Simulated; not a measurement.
# Simulated STM of 1 layer of MgS on Cu(100)

What would an STM show on 1 layer of MgS on Cu(100) at several biases?

Method: plane-wave DFT, PBE-D3(BJ), built-in PAW, in the first sound run; inputs show where later runs differ.

Report form: the programs' logs are mostly left out.

### Step 1. The structure

The cell holds 10 atoms: 8 Cu, 1 S and 1 Mg. Its edges and angles: a = 3.677 Å, b = 3.677 Å, c = 25.015 Å, α = 90.0°, β = 90.0°, γ = 90.0°. Vacuum lies along c.

Coordinates:

```cif
data_structure
_symmetry_space_group_name_H-M 'P 1'
_symmetry_Int_Tables_number 1
_cell_length_a 3.6770
_cell_length_b 3.6770
_cell_length_c 25.0150
_cell_angle_alpha 90.000
_cell_angle_beta 90.000
_cell_angle_gamma 90.000
_cell_volume 338.20
loop_
_atom_site_label
_atom_site_type_symbol
_atom_site_fract_x
_atom_site_fract_y
_atom_site_fract_z
_atom_site_occupancy
Cu1 Cu 0.00000 0.50000 0.33980 1
Cu2 Cu 0.50000 0.00000 0.33980 1
Cu3 Cu 0.00000 0.00000 0.41195 1
Cu4 Cu 0.50000 0.50000 0.41195 1
Cu5 Cu 0.00000 0.50000 0.48411 1
Cu6 Cu 0.50000 0.00000 0.48411 1
Cu7 Cu 0.00000 0.00000 0.55627 1
Cu8 Cu 0.50000 0.50000 0.55627 1
S9 S 0.50000 0.50000 0.66020 1
Mg10 Mg 0.00000 0.00000 0.66020 1
```

### Step 2. Relaxation

The structure is relaxed first, because levels and dipoles at a surface follow the positions of the outer atoms.

input.yaml reads:

```yaml
crystal:
  lattice:
    - [3.67695526, 0.0, 0.0]
    - [0.0, 3.67695526, 0.0]
    - [0.0, 0.0, 25.015]
  atoms:
    - { symbol: Cu, position: [0.0, 0.5, 0.3397961223] }
    - { symbol: Cu, position: [0.5, 0.0, 0.3397961223] }
    - { symbol: Cu, position: [0.0, 0.0, 0.4119528283] }
    - { symbol: Cu, position: [0.5, 0.5, 0.4119528283] }
    - { symbol: Cu, position: [0.0, 0.5, 0.4841095343] }
    - { symbol: Cu, position: [0.5, 0.0, 0.4841095343] }
    - { symbol: Cu, position: [0.0, 0.0, 0.5562662403] }
    - { symbol: Cu, position: [0.5, 0.5, 0.5562662403] }
    - { symbol: S, position: [0.5, 0.5, 0.6602038777] }
    - { symbol: Mg, position: [0.0, 0.0, 0.6602038777] }
kpoints:
  mp_grid: { grid: [8, 8, 1] }
hamiltonian:
  xc: pbe
  dispersion: d3bj
scf:
  occupations: { method: fermi_dirac, width: 0.1 }
  convergence: { dr2_threshold: 1.0e-08 }
efield:
  axis: 3
  dipole_correction: true
  ramp_position: 0.97
  ramp_width: 0.06
relax:
  f_tol: 0.015
  max_steps: 90
  constraints: [{ sites: [0, 1, 2, 3] }]
output:
  write_potential: true
  write_density: true
  volumetric_format: npy
```

Run with:

```sh
> dft run input.yaml --threads 4 --pin off --max-ram 6144MiB --backend cpu --events-out ev --progress --plain --runs-dir out
```

It took 70 s on 4 threads of Arm Neoverse V2, shared host; peak memory 1.2 GiB; 4.4 min of CPU time.

Step by step:

```csv
step,energy less that of the first step (eV),largest force component (eV/Å)
1,0.0000,1.0400
2,-0.1460,0.6926
3,-0.2519,0.1144
4,-0.2544,0.0279
5,-0.2547,0.0018
```

The run keeps the 8 symmetry operations that it works with, so distortions that break them were not tested.

The atoms that moved most (Å):

```csv
atom,dx,dy,dz,length
Mg10,0.000,0.000,-0.384,0.384
Cu7,0.000,0.000,-0.326,0.326
S9,0.000,0.000,-0.158,0.158
Cu5,0.000,0.000,-0.076,0.076
Cu6,0.000,0.000,-0.076,0.076
Cu8,0.000,0.000,0.057,0.057
```

This step gave:

| Quantity | Value |
| --- | --- |
| energy at zero smearing | -55831.3128 eV |
| work function, upper face | 3.789 eV |
| work function, lower face | 4.528 eV |
| dipole along the normal | 0.05525 e·Å |
| step between the vacuum levels | -0.7395 eV |

The relaxation took 5 steps and lowered the energy by 0.25 eV; the largest force on the free atoms ends at 0.0018 eV/Å.

The work function of the upper face is 3.79 eV.

### Step 3. Images and spectra

This step: plane-wave DFT, PBE-D3(BJ), built-in PAW; Tersoff-Hamann images.

In the Tersoff-Hamann model the current follows the density of the states between the Fermi level and the bias, at the tip's place. That density is a faint tail, so the mesh is dense, empty bands are added and converged tightly, and narrow windows give the spectrum.

input.yaml reads:

```yaml
crystal:
  lattice:
    - [3.67695526, 0.0, 0.0]
    - [0.0, 3.67695526, 0.0]
    - [0.0, 0.0, 25.015]
  atoms:
    - { symbol: Cu, position: [0.0, 0.5, 0.3397961223] }
    - { symbol: Cu, position: [0.5, 0.0, 0.3397961223] }
    - { symbol: Cu, position: [0.0, 0.0, 0.4119528283] }
    - { symbol: Cu, position: [0.5, 0.5, 0.4119528283] }
    - { symbol: Cu, position: [0.0, 0.5, 0.4810551329] }
    - { symbol: Cu, position: [0.5, 0.0, 0.4810551329] }
    - { symbol: Cu, position: [0.0, 0.0, 0.5432473562] }
    - { symbol: Cu, position: [0.5, 0.5, 0.5585590216] }
    - { symbol: S, position: [0.5, 0.5, 0.653872477] }
    - { symbol: Mg, position: [0.0, 0.0, 0.6448550267] }
kpoints:
  mp_grid: { grid: [16, 16, 1] }
hamiltonian:
  xc: pbe
  dispersion: d3bj
scf:
  occupations: { method: fermi_dirac, width: 0.05 }
  convergence: { dr2_threshold: 1.0e-09 }
  n_extra_bands: 22
efield:
  axis: 3
  dipole_correction: true
  ramp_position: 0.97
  ramp_width: 0.06
output:
  band_densities:
    - { e_range: [-0.2, 0] }
    - { e_range: [-0.7, 0] }
    - { e_range: [-1.5, 0] }
    - { e_range: [0, 0.2] }
    - { e_range: [0, 0.7] }
    - { e_range: [0, 1.5] }
    - { e_range: [-2.0, -1.8] }
    - { e_range: [-1.8, -1.6] }
    - { e_range: [-1.6, -1.4] }
    - { e_range: [-1.4, -1.2] }
    - { e_range: [-1.2, -1.0] }
    - { e_range: [-1.0, -0.8] }
    - { e_range: [-0.8, -0.6] }
    - { e_range: [-0.6, -0.4] }
    - { e_range: [-0.4, -0.2] }
    - { e_range: [0.2, 0.4] }
    - { e_range: [0.4, 0.6] }
    - { e_range: [0.6, 0.8] }
    - { e_range: [0.8, 1.0] }
    - { e_range: [1.0, 1.2] }
    - { e_range: [1.2, 1.4] }
    - { e_range: [1.4, 1.6] }
    - { e_range: [1.6, 1.8] }
    - { e_range: [1.8, 2.0] }
  band_residual_tolerance: 0.0001
  dos: { projected: true, e_range: [-5, 4] }
  write_potential: true
  write_density: true
  volumetric_format: npy
```

Wall time 71 s (4 threads); peak memory 2.1 GiB; 4.7 min of CPU time.

This step gave:

| Quantity | Value |
| --- | --- |
| energy at zero smearing | -55831.3274 eV |
| work function, upper face | 3.780 eV |
| work function, lower face | 4.520 eV |
| dipole along the normal | 0.05532 e·Å |
| decay constant at -0.2 V | 1.209 Å⁻¹ |
| decay constant at -0.7 V | 1.199 Å⁻¹ |
| decay constant at -1.5 V | 1.193 Å⁻¹ |
| decay constant at +0.2 V | 1.053 Å⁻¹ |
| decay constant at +0.7 V | 0.9177 Å⁻¹ |
| decay constant at +1.5 V | 0.8680 Å⁻¹ |
| step between the vacuum levels | -0.7404 eV |

Tip height over the top atom over a1 and a2. Constant current at the density 1.119e-04 e/Å^3, sample bias +0.7 V.

Ten even steps from '_' (2.960 Å) to '@' (3.037 Å):
```
@@@@@@%%%%##++==--::..________..::--==++##%%%%@@@@
@@@@@@%%####++==--::....____....::--==++####%%@@@@
%%%%%%%%##**++==--::::........::::--==++**##%%%%%%
%%%%######**++++==--::::::::::::--==++++**######%%
######******++++====------------====++++******####
++++++++++++++++++================++++++++++++++++
========++++++++++++++++++++++++++++++++++++======
--------====++++++****************++++++====------
::::::::--====++******########******++====--::::::
......::::--==++****############****++==--::::....
____....::--==++**####%%%%%%%%####**++==--::....__
______..::--==++**####%%%%%%%%####**++==--::..____
______..::--==++**####%%%%%%%%####**++==--::..____
____....::--==++**####%%%%%%%%####**++==--::....__
......::::--==++****############****++==--::::....
::::::::--====++******########******++====--::::::
--------====++++++****************++++++====------
========++++++++++++++++++++++++++++++++++++======
++++++++++++++++++================++++++++++++++++
######******++++====------------====++++******####
%%%%######**++++==--::::::::::::--==++++**######%%
%%%%%%%%##**++==--::::........::::--==++**##%%%%%%
@@@@@@%%####++==--::....____....::--==++####%%@@@@
@@@@@@%%%%##++==--::..________..::--==++##%%%%@@@@
@@@@@@%%%%##++==--::..________..::--==++##%%%%@@@@
```
Columns: a1 from 0 to 0.96; rows upwards: a2 from 0 to 0.96.

Tip height over the top atom over a1 and a2. Constant current at the density 1.252e-05 e/Å^3, sample bias +1.5 V.

Ten even steps from '_' (4.995 Å) to '@' (5.007 Å):
```
++++++======--::::..____________..::::--======++++
++++++======----::....________....::----======++++
==============----::............::----============
================------::::::::------==============
======================--------====================
------========++++++++++++++++++++++++========----
::::----====++++++++++++++++++++++++++++====----::
::::::----==++++++****************++++++==----::::
......::--==++++****####%%%%####****++++==--::....
____....--==++++**##%%%%@@@@%%%%##**++++==--....__
______..::--++++**##%%@@@@@@@@%%##**++++--::..____
______..::--++++**%%@@@@@@@@@@@@%%**++++--::..____
______..::--++++**%%@@@@@@@@@@@@%%**++++--::..____
______..::--++++**##%%@@@@@@@@%%##**++++--::..____
____....--==++++**##%%%%@@@@%%%%##**++++==--....__
......::--==++++****####%%%%####****++++==--::....
::::::----==++++++****************++++++==----::::
::::----====++++++++++++++++++++++++++++====----::
------========++++++++++++++++++++++++========----
======================--------====================
================------::::::::------==============
==============----::............::----============
++++++======----::....________....::----======++++
++++++======--::::..____________..::::--======++++
++++++======--::::..____________..::::--======++++
```
Columns: a1 from 0 to 0.96; rows upwards: a2 from 0 to 0.96.

Tip height over the top atom over a1 and a2. Constant current at the density 1.902e-05 e/Å^3, sample bias -0.2 V.

Values in Å, 12 rows by 16 columns, each cell a mean:
```
2.70 2.72 2.76 2.80 2.85 2.89 2.92 2.94 2.95 2.94 2.91 2.88 2.83 2.79 2.74 2.71
2.75 2.77 2.81 2.86 2.91 2.96 2.99 3.01 3.01 3.00 2.98 2.94 2.89 2.84 2.79 2.76
2.81 2.83 2.88 2.93 2.99 3.03 3.07 3.09 3.09 3.08 3.06 3.02 2.97 2.91 2.86 2.82
2.87 2.89 2.94 3.00 3.05 3.10 3.13 3.16 3.16 3.15 3.12 3.08 3.03 2.98 2.92 2.88
2.91 2.93 2.98 3.04 3.10 3.15 3.18 3.20 3.21 3.20 3.17 3.13 3.08 3.02 2.96 2.92
2.93 2.95 3.00 3.06 3.12 3.17 3.20 3.22 3.23 3.22 3.19 3.15 3.10 3.04 2.98 2.94
2.92 2.94 3.00 3.05 3.11 3.16 3.19 3.22 3.22 3.21 3.18 3.14 3.09 3.03 2.97 2.93
2.89 2.91 2.96 3.02 3.08 3.13 3.16 3.18 3.19 3.18 3.15 3.11 3.06 3.00 2.94 2.90
2.84 2.86 2.91 2.97 3.02 3.07 3.10 3.12 3.13 3.12 3.09 3.05 3.00 2.95 2.89 2.85
2.78 2.80 2.85 2.90 2.95 3.00 3.03 3.05 3.05 3.04 3.02 2.98 2.93 2.88 2.83 2.79
2.73 2.74 2.78 2.83 2.88 2.92 2.95 2.97 2.98 2.97 2.94 2.91 2.86 2.81 2.76 2.73
2.69 2.71 2.75 2.79 2.84 2.88 2.91 2.93 2.93 2.92 2.90 2.86 2.82 2.78 2.73 2.70
```
Columns: a1 from 0 to 0.96; rows upwards: a2 from 0 to 0.96.

Tip height over the top atom over a1 and a2. Constant current at the density 1.104e-06 e/Å^3, sample bias -1.5 V.

Ten even steps from '_' (4.88 Å) to '@' (5.10 Å):
```
________....::----================----::....______
______....::::--======++++++++======--::::....____
____....::::----====++++++++++++====----::::....__
......::::----==++++++********++++++==----::::....
....::::----==++++****************++++==----::::..
::::::----==++++****############****++++==----::::
--------==++++****####%%%%%%%%####****++++==------
----====++++****####%%%%%%%%%%%%####****++++====--
========++****####%%%%@@@@@@@@%%%%####****++======
======++++**####%%%%@@@@@@@@@@@@%%%%####**++++====
====++++****##%%%%@@@@@@@@@@@@@@@@%%%%##****++++==
====++++****##%%%%@@@@@@@@@@@@@@@@%%%%##****++++==
====++++****##%%%%@@@@@@@@@@@@@@@@%%%%##****++++==
====++++****##%%%%@@@@@@@@@@@@@@@@%%%%##****++++==
======++++**####%%%%@@@@@@@@@@@@%%%%####**++++====
========++****####%%%%@@@@@@@@%%%%####****++======
----====++++****####%%%%%%%%%%%%####****++++====--
--------==++++****####%%%%%%%%####****++++==------
::::::----==++++****############****++++==----::::
....::::----==++++****************++++==----::::..
......::::----==++++++********++++++==----::::....
____....::::----====++++++++++++====----::::....__
______....::::--======++++++++======--::::....____
________....::----================----::....______
________....::----================----::....______
```
Columns: a1 from 0 to 0.96; rows upwards: a2 from 0 to 0.96.

Density over a1 and a2. Constant height 5 Å over the top atom, sample bias -0.7 V.

Ten even steps from '0' (2.99 × 1e-7 e/Å³) to '9' (5.92 × 1e-7 e/Å³):
```
0000112223344443322211000
0000112233444444332211000
0001122334444444433221100
0111223344555555443322111
1112233445556655544332211
1222334455666666554433222
2223344566777777665443322
2233445667788887766544332
3334455677888888776554433
3344556778899998877655443
3444556788999999887655444
4444566788999999887665444
4444566788999999887665444
3444556788999999887655444
3344556778899998877655443
3334455677888888776554433
2233445667788887766544332
2223344566777777665443322
1222334455666666554433222
1112233445556655544332211
0111223344555555443322111
0001122334444444433221100
0000112233444444332211000
0000112223344443322211000
0000011223334433322110000
```
Columns: a1 from 0 to 0.96; rows upwards: a2 from 0 to 0.96.

The local density of states 4 A over the top atom by energy, zero at the Fermi level; values in e/(Å³ eV):

```csv
energy (eV),mean over the cell,over S (atom 9),over Mg (atom 10)
-1.90,3.8e-6,4.0e-6,3.6e-6
-1.70,3.9e-6,4.9e-6,3.0e-6
-1.50,9.3e-6,1.5e-5,5.6e-6
-1.30,6.2e-6,1.0e-5,3.5e-6
-1.10,9.2e-6,1.2e-5,6.9e-6
-0.90,8.1e-6,1.2e-5,5.5e-6
-0.70,1.2e-5,1.6e-5,9.0e-6
-0.50,9.7e-6,1.5e-5,5.3e-6
-0.30,3.1e-6,6.0e-6,1.5e-6
-0.10,8.7e-6,1.3e-5,5.3e-6
0.10,7.7e-6,9.3e-6,6.9e-6
0.30,3.7e-5,3.6e-5,3.8e-5
0.50,4.6e-5,4.7e-5,4.6e-5
0.70,5.1e-5,5.6e-5,4.9e-5
0.90,3.5e-5,4.1e-5,3.4e-5
1.10,2.6e-5,2.7e-5,2.7e-5
1.30,9.2e-5,8.8e-5,1.0e-4
1.50,7.0e-5,7.0e-5,7.2e-5
1.70,1.6e-4,1.5e-4,1.7e-4
1.90,2.9e-5,2.1e-5,4.2e-5
```

States from 0 to 0.7 eV. Planar mean of the window's density against height over the top atom:

```csv
height over the top atom (Å),planar mean of the window's density (e/Å³)
1.50,0.00140
1.75,9.3e-4
2.00,6.1e-4
2.25,4.0e-4
2.50,2.6e-4
2.75,1.7e-4
3.00,1.1e-4
3.25,7.2e-5
3.50,4.6e-5
3.75,2.9e-5
4.00,1.9e-5
4.25,1.2e-5
4.50,7.3e-6
4.75,4.6e-6
5.00,2.9e-6
5.25,1.8e-6
5.50,1.1e-6
5.75,6.8e-7
6.00,4.2e-7
6.25,2.6e-7
6.50,1.6e-7
6.75,9.7e-8
7.00,5.8e-8
```

Projected DOS per atom over height of the atomic layer and energy from the Fermi level. Layers: Cu2 Cu2 Cu2 Cu2 MgS from below.

Values in states/eV, 22 rows by 5 columns, each cell a mean:
```
0.21 0.13 0.08 0.08 0.15
0.31 0.12 0.13 0.16 0.32
0.10 0.07 0.08 0.12 0.29
0.08 0.08 0.07 0.07 0.16
0.13 0.16 0.13 0.12 0.17
0.08 0.09 0.11 0.08 0.17
0.21 0.23 0.22 0.15 0.24
0.24 0.25 0.23 0.21 0.18
0.15 0.19 0.18 0.17 0.11
0.35 0.27 0.29 0.28 0.15
0.27 0.24 0.22 0.28 0.10
0.40 0.35 0.31 0.38 0.12
0.82 0.43 0.39 0.48 0.12
6.08 3.68 3.08 2.78 0.48
5.33 3.24 3.69 4.26 0.44
4.84 3.02 2.74 4.54 0.47
2.83 3.35 3.60 3.82 0.58
2.22 3.12 2.86 2.70 0.58
1.17 2.24 2.09 2.77 0.88
1.02 2.99 3.09 1.67 0.86
0.49 1.37 1.49 1.01 0.66
0.37 0.81 1.10 0.59 0.71
```
Columns: height of the atomic layer (Å) from 8.5 to 16.2 (not evenly spaced); rows upwards: energy from the Fermi level (eV) from -4.97 to 3.92.

Band density in the ca plane at fractional y = 0.000, with atoms of Cu and Mg within 0.2 Å of it.

Ten steps, logarithmic in the rise over the least value, from '0' (0.00 Å⁻³) to '9' (0.14 Å⁻³), each cell a mean:
```
33222674443212664444211000000000000000000000
33322333333222344443200000000000000000000000
33322223323332333332100000000000000000000000
56421122347732333321000000000000000000000000
89621123369952333221000000000000000000000000
78521123358842333221000000000000000000000000
45321123334532333322100000000000000000000000
33322223333322334433200000000000000000000000
33322453433222454443210000000000000000000000
33213785443213784444201100000000000000000000
```
Columns run along c (16.0 Å, from fractional 0.33 to 0.97 of the cell), rows up along a (3.7 Å). Atoms in or near the plane, at fractional coordinates: Cu at (0.34, 0.50), Cu at (0.41, 0.00), Cu at (0.48, 0.50), Cu at (0.54, 0.00), Mg at (0.64, 0.00).

[end of part 1 of 2]

[Logs are printed without paths, hosts, clocks, repeated set-up lines and the standing remarks that a program may print on its own settings, such as how far it seeks lower states.]

[Hosts, paths, dates, database ids (printed as entryN), source tags and the programs' standing remarks are cut or masked in the printed files.]
